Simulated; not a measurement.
**Band gap of TeWS (2H monolayer (Janus)) from density functionals to GW**

Wanted: a ladder of band gaps for TeWS (2H monolayer (Janus)), cheapest first.

Calculated with an electronic-structure code; density functionals, hybrids and G0W0, plane waves, PAW.

## Step 1: Starting point

The cell holds 3 atoms: 1 W, 1 S and 1 Te. Its edges and angles: a = 3.317 Å, b = 3.317 Å, c = 30.000 Å, α = 90.0°, β = 90.0°, γ = 120.0°. Vacuum lies along c.

The structure was relaxed with PBEsol. The runs that relaxed it are not among those shown. Spin-orbit coupling is left out unless a step names it. The Coulomb interaction is cut off across the vacuum.

## Step 2: PBEsol on the 6×6×1 mesh

Levels along a band path, at the cheap level, show where the edges lie and whether the meshes to come will hold them.

This step: DFT, PBEsol, plane waves, PAW; PAW set soft_1.

The input, input.yaml:

```yaml
crystal:
  lattice:
    - [3.3167093228, 0.0, 0.0]
    - [-1.6583546614, 2.8723545305, 0.0]
    - [0.0, 0.0, 30.0]
  atoms:
    - { symbol: W, position: [0.3333333333, 0.6666666667, 0.5071411286] }
    - { symbol: S, position: [0.6666666667, 0.3333333333, 0.5563709437] }
    - { symbol: Te, position: [0.6666666667, 0.3333333333, 0.4436290563] }
  periodic: [true, true, false]
kpoints:
  mp_grid: { grid: [6, 6, 1] }
  band_path:
    path:
      - [0, 0, 0]
      - [0.5, 0, 0]
      - [0.3333333333333, 0.3333333333333, 0]
      - [0, 0, 0]
    npoints: 10
hamiltonian:
  xc: pbesol
  pseudopotentials: { kind: paw, paw: { folder: soft_1 }, xc_functional: pbe }
scf:
  occupations: { method: fermi_dirac, width: 0.02 }
  n_extra_bands: 5
output:
  eigenvalues: true
  write_density: true
  write_potential: true
  elf: true
  volumetric_format: npy
```

Started as:

```bash
$ dft run input.yaml --threads 4 --pin off --max-ram 17510MiB --backend cpu --events-out ev --progress --plain --runs-dir out
```

Numbers of over 12 decimals in the logs are rounded to 6 here.

Log:

```text
scf.n_extra_bands = 5 over 18 filled bands (N_el = 36.0): the run solves 23 bands
Engine: dft, aarch64-unknown-linux-gnu
Pseudopotentials: kind: paw
Pseudopotential: W, paw, valence charge 14, recommended cutoff 420 eV (normal), soft_1/W.paw
Pseudopotential: S, paw, valence charge 6, recommended cutoff 420 eV (normal), soft_1/S.paw
Pseudopotential: Te, paw, valence charge 16, recommended cutoff 420 eV (normal), soft_1/Te.paw
Functional definition: PBEsol
  exchange = pbesol_x
  correlation = pbesol_c
Crystal: 3 atoms, lattice volume = 285.803 Å³
Basis set: ecut = 420 eV, 5657 PW (Γ)
Bands: 23, of which v1, the nominal top of the filled ones, is band 18 counted from 1 (17 counted from 0)
Symmetry: 6 space group operations
Space group: P3m1 (ITA 156), of the structure as read, at distance tolerance 6.6e-5 Å
k-points: 7 of 36 (time reversal used)
Non-local potential: W, projectors of the file, l = 0: 3, l = 1: 2, l = 2: 2, l = 3: 1
Non-local potential: S, projectors of the file, l = 0: 2, l = 1: 2, l = 2: 1
Non-local potential: Te, projectors of the file, l = 0: 2, l = 1: 2, l = 2: 2, l = 3: 1
PAW form: soft (Blöchl's): semilocal exchange-correlation on the pseudo side does not see the compensation charge
PAW frozen core: W, regenerated for the run's functional, and the local potential with it (the file was generated under x = pbe(κ = 0.804, μ = 0.219515), c = pbe(β = 0.066725))
PAW frozen core: S, regenerated for the run's functional, and the local potential with it (the file was generated under x = pbe(κ = 0.804, μ = 0.219515), c = pbe(β = 0.066725))
PAW frozen core: Te, regenerated for the run's functional, and the local potential with it (the file was generated under x = pbe(κ = 0.804, μ = 0.219515), c = pbe(β = 0.066725))
PAW one-centre angular grid: W, 590 points (default); XC on 64 Gauss nodes
PAW one-centre angular grid: S, 110 points (default); XC on 64 Gauss nodes
PAW one-centre angular grid: Te, 590 points (default); XC on 64 Gauss nodes
Initial density: superposition of atomic densities (neutral atoms: chi_scale 0, normalization atom)
Initial wavefunctions: pseudopotential atomic-orbital guess
Functional: x = pbesol(κ = 0.804, μ = 0.123457), c = pbesol(β = 0.046)
SCF iter   1: F=—  HF=-18045.850232 eV  |F-HF|=—  |Δ(HF+E_count)|=         —  Δρ=1.70e-2  dr2=3.59e0  ethr=3.10e-3  ⟨swp⟩=18.4  Hψ=1554  notcnv=0
preconditioner: auto → Resta (q_TF=auto, 1.932 Å⁻¹)  ε∞=2.1  [insulator: Δε(μ)=1.354 eV  Ē_g=8.748 eV  σ=0.020 eV  W_gap=1.00  n_scr=18 (ndim 8)  ℏωp=9.3 eV  f_vac=0.748  D(μ)=0.00/eV (n_scr^D=0)  ε∞_Penn≈2.1  vacuum switching on, ρ_ref=5.6e-3 e/Å³]
SCF iter   2: F=—  HF=-18046.162971 eV  |F-HF|=—  |Δ(HF+E_count)|=   3.13e-1  Δρ=1.69e-2  dr2=1.03e1  ethr=3.10e-3  ⟨swp⟩=6.1  Hψ=516  notcnv=0  defer=7  recentre
SCF iter   3: F=—  HF=-18045.457177 eV  |F-HF|=—  |Δ(HF+E_count)|=   7.06e-1  Δρ=1.05e-2  dr2=1.02e0  ethr=3.10e-3  ⟨swp⟩=5.3  Hψ=432  notcnv=0  defer=5
SCF iter   4: F=—  HF=-18045.299959 eV  |F-HF|=—  |Δ(HF+E_count)|=   1.57e-1  Δρ=2.91e-3  dr2=2.37e-2  ethr=2.84e-3  ⟨swp⟩=3.7  Hψ=291  notcnv=0  defer=6
SCF iter   5: F=—  HF=-18045.304654 eV  |F-HF|=—  |Δ(HF+E_count)|=   4.70e-3  Δρ=1.32e-3  dr2=8.78e-3  ethr=6.59e-5  ⟨swp⟩=4.3  Hψ=439  notcnv=0  defer=7
SCF iter   6: F=—  HF=-18045.302722 eV  |F-HF|=—  |Δ(HF+E_count)|=   1.93e-3  Δρ=4.06e-4  dr2=3.88e-4  ethr=2.44e-5  ⟨swp⟩=3.7  Hψ=367  notcnv=0  defer=7
SCF iter   7: F=—  HF=-18045.302885 eV  |F-HF|=—  |Δ(HF+E_count)|=   1.63e-4  Δρ=1.39e-4  dr2=6.21e-5  ethr=1.08e-6  ⟨swp⟩=2.9  Hψ=299  notcnv=0  defer=7
SCF iter   8: F=—  HF=-18045.302884 eV  |F-HF|=—  |Δ(HF+E_count)|=   1.57e-6  Δρ=6.50e-5  dr2=1.50e-5  ethr=1.72e-7  ⟨swp⟩=3.1  Hψ=359  notcnv=0  defer=7
SCF iter   9: F=—  HF=-18045.302887 eV  |F-HF|=—  |Δ(HF+E_count)|=   3.16e-6  Δρ=1.46e-5  dr2=1.46e-6  ethr=4.17e-8  ⟨swp⟩=4.3  Hψ=363  notcnv=0  defer=7
SCF iter  10: F=—  HF=-18045.302888 eV  |F-HF|=—  |Δ(HF+E_count)|=   8.29e-7  Δρ=4.64e-6  dr2=1.08e-7  ethr=4.06e-9  ⟨swp⟩=3.4  Hψ=308  notcnv=0  defer=7
SCF iter  11: F=-18045.302888 eV  HF=-18045.302888 eV  |F-HF|=8.26e-9  |Δ(HF+E_count)|=   1.32e-7  Δρ=2.37e-6  dr2=2.15e-8  ethr=2.78e-10  ⟨swp⟩=16.0  Hψ=672  notcnv=0
SCF 1 converged in 11 iterations: F = -18045.302888 eV  dr2 = 2.15e-8
[...]
NSCF: frozen V_eff on 31 k-points
WARN: The output density's exchange-correlation potential varies sharply where the density is thin. Do not read a vacuum level from v_tot or v_xc, or from such a field of the output density. On a cell that repeats whose density bears no net charge and no dipole along the vacuum's axis use v_es (v_loc + v_h of the components); under efield.dipole_correction with no amplitude use v_es + v_field, which holds any externa [...]
SCF converged after 11 iterations
Free energy (F): -18045.302888 eV
Harris-Foulkes:  -18045.302888 eV  (|F-HF|=8.26e-9)
Internal energy: -18045.302888 eV  (E = F + TS)
E sigma→0 (E₀):  -18045.302888 eV
Fermi energy:    -4.421524 eV
--- Per-component energies (eV) ---
  E_band       = -1020.300585
  E_kinetic    = 702.419082
  E_local      = -75207.004006  (includes V_loc(G=0)·N_el)
  E_nonlocal   = 81.377896
  E_hartree    = 37195.640520
  E_xc         = -476.040954
  E_vxc        = -416.459500  (∫ρ·V_xc dr)
  E_paw        = -13638.078528  (= ΣΔE_a)
  E_vpaw       = -571.893034  (= ΣTr[D̂ρ^β])
  E_aug_tail   = 0.000231  (compensation charges beyond the density's cutoff)
  E_ewald      = 33295.724253
  E_core_change = 0.658618  (= ΣΔE_core)
  E_smearing   = -0.000000  (= −TS)
  E_closure    = -0.000000  (closes the sum)
  Σ components = -18045.302888   (vs F -18045.302888, Δ=0.00e0)
--- Band table (eV; the first three rows and the last of 7) ---
  k-point 0: bands = [... 14 lower, -7.8830, -5.9751, -5.9751, -5.0863, -2.2812 (-2.2812°), -2.2812 (-2.2812°), -1.3575, -1.2203, ... 1 higher]
  k-point 1: bands = [... 14 lower, -7.8291, -6.6765, -6.2384, -5.3633, -2.9866, -2.3422, -2.2921, -1.3421, ... 1 higher]
  k-point 2: bands = [... 14 lower, -8.1107, -7.2800, -6.1789, -5.9948, -3.4579, -2.8332, -1.6653, -0.8762, ... 1 higher]
  k-point 6: bands = [... 14 lower, -8.7685, -8.6077, -7.2905, -5.3804, -3.6988, -2.6186, -1.6323, -0.3556, ... 1 higher]
  ° read free of the cell's end (the report's vacuum.weakly_bound_levels)
```

Wall time 3.6 s (4 threads of Arm Neoverse V2, shared host); peak memory 0.54 GiB; 13 s of CPU time.

Numbers from this step:

```
filled bands                    : 18
gap                             : 1.341 eV
valence top at                  : Γ
conduction bottom at            : k = (0.200, 0.200, 0.000)
least direct gap                : 1.682 eV
cell height                     : 30.00 Å
thickness between outer atoms   : 3.382 Å
ionisation potential (top face) : 5.774 eV
electron affinity (top face)    : 4.433 eV
```

The gap is indirect, with the least direct gap 0.34 eV higher.

## Step 3: PBEsol+SOC on the 9×9×1 mesh

Spin-orbit coupling can split or shift the edges; a non-collinear run measures by how much.

This step: DFT, PBEsol with spin-orbit coupling, plane waves, PAW; PAW set soft_1.

input.yaml, as its differences from that of step 2:

```diff
@@ -11,3 +11,3 @@
 kpoints:
-  mp_grid: { grid: [6, 6, 1] }
+  mp_grid: { grid: [9, 9, 1] }
   band_path:
@@ -21,11 +21,10 @@
   xc: pbesol
-  pseudopotentials: { kind: paw, paw: { folder: soft_1 }, xc_functional: pbe }
+  pseudopotentials: { kind: paw_fr, paw: { folder: soft_1 }, xc_functional: pbe }
 scf:
-  occupations: { method: fermi_dirac, width: 0.02 }
-  n_extra_bands: 5
+  occupations: { method: fixed }
+  n_extra_bands: 10
+magnetization:
+  noncollinear: true
+  spin_orbit: true
 output:
   eigenvalues: true
-  write_density: true
-  write_potential: true
-  elf: true
-  volumetric_format: npy
```

Log:

```text
[...]
non-collinear run that drives no moment, with spin-orbit: no starting moment large enough to seed its density (crystal.atoms[].spin), no starting occupations that ask for one, no magnetisation constraint and no magnetic field, so the semilocal B_xc is pinned to zero
Crystal: 3 atoms, lattice volume = 285.803 Å³
Basis set: ecut = 420 eV, 5657 PW (Γ)
Bands: 46, of which v1, the nominal top of the filled ones, is band 36 counted from 1 (35 counted from 0)
Symmetry: 6 space group operations + 6 with time reversal
[...]
k-points: 12 of 81 (time reversal used)
Projection manifold: j_resolved (fully-relativistic pseudo-atomic orbitals)
[...]
Absolute magnetization: 0.0000 μB (∫|m|)
  site 0: m = (+0.0000, +0.0000, +0.0000) μB, |m| = 0.0000 μB  (R = 1.00 Å)
  site 1: m = (+0.0000, +0.0000, +0.0000) μB, |m| = 0.0000 μB  (R = 1.00 Å)
  site 2: m = (+0.0000, +0.0000, +0.0000) μB, |m| = 0.0000 μB  (R = 1.11 Å)
Free energy (F): -18072.085456 eV
[...]
Internal energy: -18072.085456 eV  (E = F + TS)
E sigma→0 (E₀):  -18072.085456 eV
Fermi energy:    -5.037556 eV
[...]
--- Band table (eV; the first three rows and the last of 12) ---
  k-point 0: bands = [... 32 lower, -5.8576, -5.8576, -5.0376, -5.0376, -2.3053 (-2.3053°), -2.3053 (-2.3053°), -2.2497 (-2.2497°), -2.2497 (-2.2497°), ... 6 higher]
  k-point 1: bands = [... 32 lower, -6.1261, -6.0284, -5.1823, -5.0948, -2.6157, -2.4632 (-2.4632°), -2.2679 (-2.2679°), -2.2331 (-2.2331°), ... 6 higher]
  k-point 2: bands = [... 32 lower, -6.2811, -6.1590, -5.6754, -5.6060, -3.4763, -3.2795, -2.5713, -2.5391, ... 6 higher]
  k-point 11: bands = [... 32 lower, -7.3353, -7.2699, -5.5656, -5.1605, -3.7286, -3.6960, -2.5935, -2.5856, ... 6 higher]
  ° read free of the cell's end (the report's vacuum.weakly_bound_levels)
[key lines of the parts left out:]
SCF converged after 10 iterations
Magnetization: |M| = 0.0000 μB,  M = (+0.0000, +0.0000, +0.0000) μB
```

Run time: 25 s. Hardware: 4 threads; peak memory 1.3 GiB.

Numbers from this step:

```
filled bands                    : 36
gap                             : 1.208 eV
valence top at                  : k = (0.050, 0.000, 0.000)
conduction bottom at            : k = (0.200, 0.200, 0.000)
least direct gap                : 1.432 eV
cell height                     : 30.00 Å
thickness between outer atoms   : 3.382 Å
ionisation potential (top face) : 5.716 eV
electron affinity (top face)    : 4.508 eV
```

The gap stands −0.13 eV against PBEsol.

## Step 4: HSE06 on the 6×6×1 mesh

HSE06 mixes in a quarter of exact exchange at short range. Exchange couples all pairs of k points, which makes a full band path dear, so levels are read on the mesh and at chosen points.

This step: DFT, HSE06, plane waves, PAW; PAW set soft_1.

input.yaml, the sections that differ from step 3:

```yaml
kpoints:
  mp_grid: { grid: [6, 6, 1] }
  band_path:
    path:
      - [0.0, 0.0, 0.0]
      - [0.5, 0.0, 0.0]
      - [0.3333333333, 0.3333333333, 0.0]
      - [0.2, 0.2, 0.0]
    npoints: 1
hamiltonian:
  xc: hse06
  pseudopotentials: { kind: paw, paw: { folder: soft_1 } }
scf:
  occupations: { method: fixed }
  n_extra_bands: 5
  convergence: { dr2_threshold: 1.0e-10 }
# crystal, output: as in step 3
# magnetization: removed
```

Log:

```text
[...]
davidson cushion auto → on  (no smearing: the cushion is to keep the highest requested band from converging to the state above it; pin scf.eigensolver.cushion to override)
Crystal: 3 atoms, lattice volume = 285.803 Å³
Basis set: ecut = 420 eV, 5657 PW (Γ)
Bands: 23, of which v1, the nominal top of the filled ones, is band 18 counted from 1 (17 counted from 0)
Symmetry: 6 space group operations
[...]
k-points: 7 of 36 (time reversal used)
[...]
k-point 0: bands = [... 14 lower, -8.5636, -6.4000, -6.4000, -5.4145, -1.9282, -1.9282, -1.3013, -0.8465, ... 1 higher]
  k-point 1: bands = [... 14 lower, -8.5174, -7.1959, -6.6982, -5.7537, -2.7287, -1.9862, -1.9619, -0.9224, ... 1 higher]
  k-point 2: bands = [... 14 lower, -8.8535, -7.9049, -6.6615, -6.4676, -3.2232, -2.5600, -1.2341, -0.3759, ... 1 higher]
  k-point 6: bands = [... 14 lower, -9.6111, -9.3918, -7.9684, -5.6770, -3.5046, -2.3160, -1.2166, 0.1358, ... 1 higher]
  the weakly bound empty levels are not read free of the cell's end (exact_exchange)
[key lines of the parts left out:]
Free energy (F): -18274.992378 eV
Fermi energy:    -5.414454 eV
```

The job ended after 52 s (4 threads; peak memory 3.9 GiB).

This step gave:

- gap: 1.851 eV
- valence top at: Γ
- conduction bottom at: k = (0.200, 0.200, 0.000)
- least direct gap: 2.172 eV
- ionisation potential (top face): 6.172 eV
- electron affinity (top face): 4.321 eV

The gap stands +0.51 eV against PBEsol.

## Step 5: PBE0 on the 6×6×1 mesh

PBE0 keeps its quarter of exact exchange at all distances, which suits crystals with ε∞ near 4 best.

This step: DFT, PBE0, plane waves, PAW; PAW set soft_1.

input.yaml, as its differences from that of step 4:

```diff
@@ -20,3 +20,3 @@
 hamiltonian:
-  xc: hse06
+  xc: pbe0
   pseudopotentials: { kind: paw, paw: { folder: soft_1 } }
@@ -25,4 +25,7 @@
   n_extra_bands: 5
-  convergence: { dr2_threshold: 1.0e-10 }
 output:
   eigenvalues: true
+  write_density: true
+  write_potential: true
+  elf: true
+  volumetric_format: npy
```

Log:

```text
[...]
Crystal: 3 atoms, lattice volume = 285.803 Å³
Basis set: ecut = 420 eV, 5657 PW (Γ)
Bands: 23, of which v1, the nominal top of the filled ones, is band 18 counted from 1 (17 counted from 0)
Symmetry: 6 space group operations
[...]
k-points: 7 of 36 (time reversal used)
[...]
k-point 0: bands = [... 14 lower, -8.9620, -6.7530, -6.7530, -5.7632, -1.5754, -1.5754, -1.0652, -0.4720, ... 1 higher]
  k-point 1: bands = [... 14 lower, -8.9133, -7.5560, -7.0584, -6.1081, -2.3841, -1.6298, -1.6060, -0.5494, ... 1 higher]
  k-point 2: bands = [... 14 lower, -9.2406, -8.2844, -7.0371, -6.8222, -2.8714, -2.2099, -0.8646, 0.0050, ... 1 higher]
  k-point 6: bands = [... 14 lower, -10.0098, -9.7865, -8.3463, -6.0125, -3.1797, -1.9627, -0.8344, 0.5015, ... 1 higher]
  the weakly bound empty levels are not read free of the cell's end (exact_exchange)
[key lines of the parts left out:]
Free energy (F): -18271.860148 eV
Fermi energy:    -5.763234 eV
```

Elapsed: 52 s, on 4 threads; peak memory 3.9 GiB.

This step gave:

```yaml
gap: 2.533 eV
valence_top_at: Γ
conduction_bottom_at: k = (0.200, 0.200, 0.000)
least_direct_gap: 2.833 eV
ionisation_potential_top_face: 6.528 eV
electron_affinity_top_face: 3.995 eV
```

The gap stands +1.19 eV against PBEsol.

(Part 1 of 2 ends here.)

[Paths, hosts, dates, memory and timing lines, banners, echoed tables and standing remarks are left out of the program output.]

[Logs are printed without paths, hosts, clocks, repeated set-up lines and the standing remarks that a program may print on its own settings, such as how far it seeks lower states.]

[Runs of the session that timed out or met a known fault of the program may be left out.]

[Cells called generated may have been cut or substituted from an entry of the Crystallography Open Database or the Materials Project.]

[Hosts, paths, dates, database ids (printed as entryN), source tags and the programs' standing remarks are cut or masked in the printed files.]
